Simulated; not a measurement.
**Ir wire along [110], 9 atoms a period: bands by functional and under strain**

What gap, if any, does the Ir wire along [110], 9 atoms a period have, and how does it change with the functional and under strain?

Method: DFT PBE, plane waves, PAW; relaxation of a wire's period, in the first sound run; inputs show where later runs differ.

Report form: the programs' logs are mostly left out.

## 1. The structure

The cell holds 9 atoms: 9 Ir. Its edges and angles: a = 14.540 Å, b = 12.273 Å, c = 2.737 Å, α = 90.0°, β = 90.0°, γ = 90.0°. Vacuum lies along a and b. The structure's axis is c.

As a file:

```cif
data_structure
_symmetry_space_group_name_H-M 'P 1'
_symmetry_Int_Tables_number 1
_cell_length_a 14.5400
_cell_length_b 12.2730
_cell_length_c 2.7365
_cell_angle_alpha 90.000
_cell_angle_beta 90.000
_cell_angle_gamma 90.000
_cell_volume 488.33
loop_
_atom_site_label
_atom_site_type_symbol
_atom_site_fract_x
_atom_site_fract_y
_atom_site_fract_z
_atom_site_occupancy
Ir1 Ir 0.23384 0.50000 0.00000 1
Ir2 Ir 0.50000 0.27703 0.00000 1
Ir3 Ir 0.50000 0.50000 0.00000 1
Ir4 Ir 0.76616 0.50000 0.00000 1
Ir5 Ir 0.36692 0.38852 0.50000 1
Ir6 Ir 0.36692 0.61148 0.50000 1
Ir7 Ir 0.63308 0.38852 0.50000 1
Ir8 Ir 0.63308 0.61148 0.50000 1
Ir9 Ir 0.50000 0.72297 0.00000 1
```

## 2. Relaxation of atoms and period

Band widths follow the bond lengths, so the wire is relaxed first. The atoms and the third cell vector are free; the box across stays fixed as vacuum. Moments are seeded so that a magnetic state can form if it lies lower. A Fermi-Dirac smearing is set since the result may be a metal. The pressure printed is a third of the stress's trace over the whole box, vacuum included; only the stress along the axis is relaxed.

Contents of input.yaml:

```yaml
crystal:
  lattice:
    - [14.54, 0.0, 0.0]
    - [0.0, 12.273, 0.0]
    - [0.0, 0.0, 2.7365032432]
  atoms:
    - { symbol: Ir, position: [0.233837689, 0.500000264, 0.0], spin: 0.8 }
    - { symbol: Ir, position: [0.5, 0.277030881, 0.0], spin: 0.8 }
    - { symbol: Ir, position: [0.5, 0.500000264, 0.0], spin: 0.8 }
    - { symbol: Ir, position: [0.766162311, 0.500000264, 0.0], spin: 0.8 }
    - { symbol: Ir, position: [0.366918845, 0.388515573, 0.5], spin: 0.8 }
    - { symbol: Ir, position: [0.366918845, 0.611484956, 0.5], spin: 0.8 }
    - { symbol: Ir, position: [0.633081155, 0.388515573, 0.5], spin: 0.8 }
    - { symbol: Ir, position: [0.633081155, 0.611484956, 0.5], spin: 0.8 }
    - { symbol: Ir, position: [0.5, 0.722969648, 0.0], spin: 0.8 }
magnetization:
  spin_polarized: true
kpoints:
  mp_grid: { grid: [1, 1, 30] }
scf:
  occupations: { method: fermi_dirac, width: 0.05 }
hamiltonian:
  xc: pbe
relax:
  cell: { fix: [a, b, alpha, beta, gamma] }
  max_steps: 60
```

Launch:

```console
> dft run input.yaml --threads 4 --pin off --max-ram 16384MiB --backend cpu --events-out ev --progress --plain --runs-dir out
```

Elapsed: 3.6 min, on 4 threads of Arm Neoverse V2, shared host; peak memory 1.8 GiB.

Step by step:

| step | energy less that of the first step (eV) | largest force component (eV/Å) | pressure (GPa) | volume (Å³) |
| --- | --- | --- | --- | --- |
| 1 | 0.0000 | 2.5906 | -6.18 | 488.33 |
| 2 | -1.1751 | 0.4705 | 0.39 | 475.02 |
| 3 | -1.2670 | 0.1697 | 0.03 | 475.86 |
| 4 | -1.2729 | 0.0287 | 0.00 | 474.97 |
| 5 | -1.2732 | 0.0057 | 0.00 | 474.87 |
| 6* | -1.2707 | 0.0058 | 0.01 | 474.87 |

Relaxation steps marked * repeat the geometry before them on a plane-wave basis chosen anew for their cell, so energy and pressure can jump there.

Forces are held to the 8 operations that the run works with; a distortion that breaks them can't arise in this run.

| cell as run | before | after | change |
| --- | --- | --- | --- |
| c (Å) | 2.737 | 2.661 | -2.8 % |

The atoms that moved most (Å, along periodic axes as changes of fractional coordinates times the final cell, across vacuum about the mean position):

| atom | dx | dy | dz | length |
| --- | --- | --- | --- | --- |
| Ir4 | -0.279 | 0.000 | 0.000 | 0.279 |
| Ir1 | 0.279 | 0.000 | 0.000 | 0.279 |
| Ir5 | 0.066 | -0.047 | 0.000 | 0.081 |
| Ir7 | -0.066 | -0.047 | 0.000 | 0.081 |
| Ir6 | 0.066 | 0.047 | 0.000 | 0.081 |
| Ir8 | -0.066 | 0.047 | 0.000 | 0.081 |
| Ir9 | 0.000 | -0.063 | 0.000 | 0.063 |
| Ir2 | 0.000 | 0.063 | 0.000 | 0.063 |

The relaxed structure:

```cif
data_structure
_symmetry_space_group_name_H-M 'P 1'
_symmetry_Int_Tables_number 1
_cell_length_a 14.5400
_cell_length_b 12.2730
_cell_length_c 2.6611
_cell_angle_alpha 90.000
_cell_angle_beta 90.000
_cell_angle_gamma 90.000
_cell_volume 474.87
loop_
_atom_site_label
_atom_site_type_symbol
_atom_site_fract_x
_atom_site_fract_y
_atom_site_fract_z
_atom_site_occupancy
Ir1 Ir 0.25301 0.50000 0.00000 1
Ir2 Ir 0.50000 0.28215 0.00000 1
Ir3 Ir 0.50000 0.50000 0.00000 1
Ir4 Ir 0.74699 0.50000 0.00000 1
Ir5 Ir 0.37148 0.38471 0.50000 1
Ir6 Ir 0.37148 0.61529 0.50000 1
Ir7 Ir 0.62852 0.38471 0.50000 1
Ir8 Ir 0.62852 0.61529 0.50000 1
Ir9 Ir 0.50000 0.71785 0.00000 1
```

This step gave:

```
energy at zero smearing    : -107406.6777 eV
cell length along the wire : 2.661 Å
```

The cell's length comes to 2.661 Å with no moment.

## 3. Bands of the perfect wire

This step: DFT PBE, plane waves, PAW; bands of a perfect wire.

At the relaxed period the bands are computed along the axis; those that cross an energy going forward count the channels that a perfect wire would open there.

Contents of input.yaml:

```yaml
crystal:
  lattice:
    - [14.54, 0.0, 0.0]
    - [0.0, 12.273, 0.0]
    - [0.0, 0.0, 2.6610814719]
  atoms:
    - { symbol: Ir, position: [0.253012778, 0.5, 0.0] }
    - { symbol: Ir, position: [0.5, 0.282147143, 0.0] }
    - { symbol: Ir, position: [0.5, 0.5, 0.0] }
    - { symbol: Ir, position: [0.746987222, 0.5, 0.0] }
    - { symbol: Ir, position: [0.371476206, 0.384714242, 0.5] }
    - { symbol: Ir, position: [0.371476206, 0.615285758, 0.5] }
    - { symbol: Ir, position: [0.628523794, 0.384714242, 0.5] }
    - { symbol: Ir, position: [0.628523794, 0.615285758, 0.5] }
    - { symbol: Ir, position: [0.5, 0.717852857, 0.0] }
kpoints:
  mp_grid: { grid: [1, 1, 31] }
  band_path: { path: ["Γ", Z], npoints: 50 }
scf:
  occupations: { method: fermi_dirac, width: 0.05 }
hamiltonian:
  xc: pbe
output:
  dos: { e_range: [-5, 4] }
  write_potential: true
  write_density: true
  volumetric_format: npy
  elf: true
```

It took 30 s on 4 threads; peak memory 1.8 GiB.

Numbers from this step:

- energy at zero smearing: -107406.6729 eV
- band gap: 0 eV

Electronic bands along the path, in eV, zero at the Fermi level:

| point | band 75 | band 76 | band 77 | band 78 | band 79 | band 80 | band 81 | band 82 |
| --- | --- | --- | --- | --- | --- | --- | --- | --- |
| Γ | -0.53 | -0.33 | -0.27 | -0.14 | -0.11 | 0.09 | 0.16 | 0.55 |
| halfway | -0.62 | -0.34 | -0.24 | -0.15 | -0.12 | 0.28 | 0.33 | 0.53 |
| Z | 0.51 | 0.56 | 0.60 | 0.99 | 1.11 | 1.16 | 1.50 | 2.05 |

ELF in the ca plane at fractional y = 0.500, with atoms of Ir within 0.2 Å of it. It is the smooth field of the valence electrons, not physical close to the nuclei.

Ten even steps from '_' (0.00) to '@' (0.66), each cell a mean:
```
____________________________
____________________________
::::::::::::::::::::::::::::
============================
%%%%##**++++++**++++++**##%%
##%%@@@@##++++**++++##@@@@%%
%%@@@@%%**--======--**%%@@@@
****++====--======--====++**
::::::------------------::::
::::----------------------::
####**==------==------==**##
##%%@@@@**====++====**@@@@%%
%%@@@@##++==========++##@@@@
++++==------------------==++
::::::------------------::::
--------------==------------
%%%%##++==--======--==++##%%
**%%@@@@**====++====**@@@@%%
@@@@@@%%**++++**++++**%%@@@@
******++==++++++++++==++****
======------------------====
............................
____________________________
____________________________
```
Columns run along c (2.7 Å), rows up along a (14.5 Å). Atoms in or near the plane, at fractional coordinates: Ir at (0.00, 0.25), Ir at (0.00, 0.50), Ir at (0.00, 0.75).

Electrostatic potential energy in the ca plane at fractional y = 0.500, with atoms of Ir within 0.2 Å of it. With pseudopotentials it is smooth inside the atoms' cores, unlike the true potential.

Values in eV, 24 rows by 14 columns, each cell a mean:
```
  8   8   8   8   8   8   8   8   8   8   8   8   8   8
  8   8   8   8   8   8   8   8   8   8   8   8   8   8
  8   8   8   8   8   8   8   8   8   8   8   8   8   8
  4   4   5   6   6   7   7   7   7   7   6   6   5   4
-25 -23 -18 -10  -3   2   4   5   4   2  -3 -10 -18 -23
-67 -66 -60 -47 -28 -10  -1   1  -1 -10 -28 -47 -60 -66
-63 -61 -55 -42 -24  -8  -1   1  -1  -8 -24 -42 -55 -61
-16 -14 -10  -5  -1   2   3   3   3   2  -1  -5 -10 -14
  5   4   4   4   3   3   2   2   2   3   3   4   4   4
  2   3   3   3   3   3   3   3   3   3   3   3   3   3
-31 -29 -23 -14  -6   0   2   3   2   0  -6 -14 -23 -29
-68 -67 -63 -50 -31 -12  -2   0  -2 -12 -31 -50 -63 -67
-62 -60 -54 -41 -23  -8  -1   1  -1  -8 -23 -41 -54 -60
-14 -13  -9  -5  -1   2   3   3   3   2  -1  -5  -9 -13
  4   4   4   4   4   3   3   2   3   3   4   4   4   4
  2   3   3   3   3   3   3   2   3   3   3   3   3   3
-33 -31 -25 -16  -6  -1   2   3   2  -1  -6 -16 -25 -31
-68 -68 -63 -50 -31 -12  -2   0  -2 -12 -31 -50 -63 -68
-59 -57 -50 -37 -20  -6   1   2   1  -6 -20 -37 -50 -57
-10  -9  -5  -1   2   4   6   6   6   4   2  -1  -5  -9
  6   6   6   7   7   7   8   8   8   7   7   7   6   6
  8   8   8   8   8   8   8   8   8   8   8   8   8   8
  8   8   8   8   8   8   8   8   8   8   8   8   8   8
  8   8   8   8   8   8   8   8   8   8   8   8   8   8
```
Columns run along c (2.7 Å; values clipped at the 3rd and 97th percentile), rows up along a (14.5 Å). Atoms in or near the plane, at fractional coordinates: Ir at (0.00, 0.25), Ir at (0.00, 0.50), Ir at (0.00, 0.75).

Valence density in the ca plane at fractional y = 0.500, with atoms of Ir within 0.2 Å of it. It is the smooth field of the valence electrons, not physical close to the nuclei.

Ten even steps from '0' (0.0 e/Å³) to '9' (8.7 e/Å³), each cell a mean:
```
00000000000000
00000000000000
00000000000000
00000000000000
22110000000112
99742000002479
88641000001468
11100000000011
00000000000000
00000000000000
32110000000112
99742000002479
87631000001367
11000000000001
00000000000000
00000000000000
33210000000123
99852100012589
77531000001357
10000000000000
00000000000000
00000000000000
00000000000000
00000000000000
```
Columns run along c (2.7 Å), rows up along a (14.5 Å). Atoms in or near the plane, at fractional coordinates: Ir at (0.00, 0.25), Ir at (0.00, 0.50), Ir at (0.00, 0.75).

Between Γ and Z the bands cross the Fermi level 12 times, so a perfect wire would conduct at least 12 G₀, with spin left out.

## 4. Levels at the same atoms, k-mesh 1×1×23

This step: DFT LDA, plane waves, PAW; bands of a perfect wire at the PBE geometry.

The atoms stay at the PBE geometry and the functional changes. At fixed atoms LDA and the gradient-corrected functionals usually give like bands; this run checks that. Against the first PBE run of this kind, the mesh along the wire has 23 points against 31.

input.yaml, as its differences from that of step 3:

```diff
@@ -16,3 +16,3 @@
 kpoints:
-  mp_grid: { grid: [1, 1, 31] }
+  mp_grid: { grid: [1, 1, 23] }
   band_path: { path: ["Γ", Z], npoints: 50 }
@@ -21,8 +21,2 @@
 hamiltonian:
-  xc: pbe
-output:
-  dos: { e_range: [-5, 4] }
-  write_potential: true
-  write_density: true
-  volumetric_format: npy
-  elf: true
+  xc: lda
```

It took 23 s on 4 threads; peak memory 1.6 GiB; 91 s of CPU time.

Numbers from this step:

* energy at zero smearing: -104956.8760 eV

The electronic bands at the labelled points (eV, zero at the Fermi level):

| point | band 75 | band 76 | band 77 | band 78 | band 79 | band 80 | band 81 | band 82 |
| --- | --- | --- | --- | --- | --- | --- | --- | --- |
| Γ | -0.54 | -0.32 | -0.27 | -0.13 | -0.11 | 0.08 | 0.17 | 0.56 |
| halfway | -0.63 | -0.34 | -0.22 | -0.15 | -0.12 | 0.28 | 0.33 | 0.51 |
| Z | 0.51 | 0.54 | 0.58 | 0.98 | 1.08 | 1.14 | 1.50 | 2.06 |

Bands cross the Fermi level, as under PBE at the relaxed period.

## 5. Levels at the same atoms, k-mesh 1×1×23 (run 2)

This step: DFT PBEsol, plane waves, PAW; bands of a perfect wire at the PBE geometry.

input.yaml, as its differences from that of step 4:

```diff
@@ -21,2 +21,2 @@
 hamiltonian:
-  xc: lda
+  xc: pbesol
```

It took 23 s on 4 threads; peak memory 1.6 GiB.

Bands cross the Fermi level, as under PBE at the relaxed period.

## 6. Levels at the same atoms, cutoff 500 eV, k-mesh 1×1×23

This step: DFT r2SCAN, plane waves, PAW; bands of a perfect wire at the PBE geometry.

The atoms stay at the PBE geometry and the functional changes. r2SCAN also reads the kinetic-energy density; it often gives larger moments and wider gaps than PBE, at a higher cost. Against the first PBE run of this kind, the cutoff is 500 eV against 420 and the mesh along the wire has 23 points against 31.

input.yaml, as its differences from that of step 5:

```diff
@@ -21,2 +21,2 @@
 hamiltonian:
-  xc: pbesol
+  xc: r2scan
```

The job ended after 43 s (4 threads; peak memory 2.5 GiB; 2.8 min of CPU time).

Bands cross the Fermi level, as under PBE at the relaxed period.

## 7. Two-component spinors, k-mesh 1×1×19

This step: DFT PBE, plane waves, fully relativistic PAW; bands of a perfect wire with spin-orbit coupling.

Spin-orbit coupling mixes the spins and splits bands that cross or touch without it, so it can open or close channels. Fully relativistic datasets take the place of the scalar ones. Against the first PBE run of this kind, the mesh along the wire has 19 points against 31.

input.yaml, as its differences from that of step 6:

```diff
@@ -16,3 +16,3 @@
 kpoints:
-  mp_grid: { grid: [1, 1, 23] }
+  mp_grid: { grid: [1, 1, 19] }
   band_path: { path: ["Γ", Z], npoints: 50 }
@@ -21,2 +21,6 @@
 hamiltonian:
-  xc: r2scan
+  xc: pbe
+  pseudopotentials: { kind: paw_fr }
+magnetization:
+  noncollinear: true
+  spin_orbit: true
```

The job ended after 6.6 min (4 threads; peak memory 6.3 GiB).

This step gave:

```yaml
energy_at_zero_smearing: -107693.6973 eV
```

Electronic bands along the path, in eV, zero at the Fermi level:

| point | band 149 | band 150 | band 151 | band 152 | band 157 | band 158 | band 159 | band 160 |
| --- | --- | --- | --- | --- | --- | --- | --- | --- |
| Γ | -0.61 | -0.61 | -0.28 | -0.28 | -0.07 | -0.07 | -0.04 | -0.04 |
| halfway | -0.61 | -0.61 | -0.36 | -0.36 | 0.10 | 0.10 | 0.27 | 0.27 |
| Z | 0.53 | 0.53 | 0.55 | 0.55 | 1.12 | 1.12 | 1.26 | 1.26 |

Bands cross the Fermi level, as under PBE at the relaxed period, with no moment.

## 8. At a strained period, period over the relaxed period 0.97, k-mesh 1×1×24

This step: DFT PBE, plane waves, PAW; relaxation at a fixed period.

The period is set to 0.97 times the relaxed one and the atoms relax within it: strain changes bond lengths and angles, which shifts the bands against each other. Against the first PBE run of this kind, the mesh along the wire has 24 points against 31.

The cell differs from the one that the last finished run ended in (c 2.661 → 2.581 Å).

Contents of input.yaml:

```yaml
crystal:
  lattice:
    - [14.54, 0.0, 0.0]
    - [0.0, 12.273, 0.0]
    - [0.0, 0.0, 2.5812490278]
  atoms:
    - { symbol: Ir, position: [0.253012778, 0.5, 0.0], spin: 0.8 }
    - { symbol: Ir, position: [0.5, 0.282147143, 0.0], spin: 0.8 }
    - { symbol: Ir, position: [0.5, 0.5, 0.0], spin: 0.8 }
    - { symbol: Ir, position: [0.746987222, 0.5, 0.0], spin: 0.8 }
    - { symbol: Ir, position: [0.371476206, 0.384714242, 0.5], spin: 0.8 }
    - { symbol: Ir, position: [0.371476206, 0.615285758, 0.5], spin: 0.8 }
    - { symbol: Ir, position: [0.628523794, 0.384714242, 0.5], spin: 0.8 }
    - { symbol: Ir, position: [0.628523794, 0.615285758, 0.5], spin: 0.8 }
    - { symbol: Ir, position: [0.5, 0.717852857, 0.0], spin: 0.8 }
magnetization:
  spin_polarized: true
kpoints:
  mp_grid: { grid: [1, 1, 24] }
  band_path: { path: ["Γ", Z], npoints: 50 }
scf:
  occupations: { method: fermi_dirac, width: 0.05 }
hamiltonian:
  xc: pbe
relax:
  max_steps: 40
  f_tol: 0.02
output:
  stress: true
```

Run time: 2.4 min. Hardware: 4 threads; peak memory 2.3 GiB; 9.4 min of CPU time.

(Continued in part 2 of 2.)

[Logs are printed without paths, hosts, clocks, repeated set-up lines and the standing remarks that a program may print on its own settings, such as how far it seeks lower states.]

[Hosts, paths, dates, database ids (printed as entryN), source tags and the programs' standing remarks are cut or masked in the printed files.]
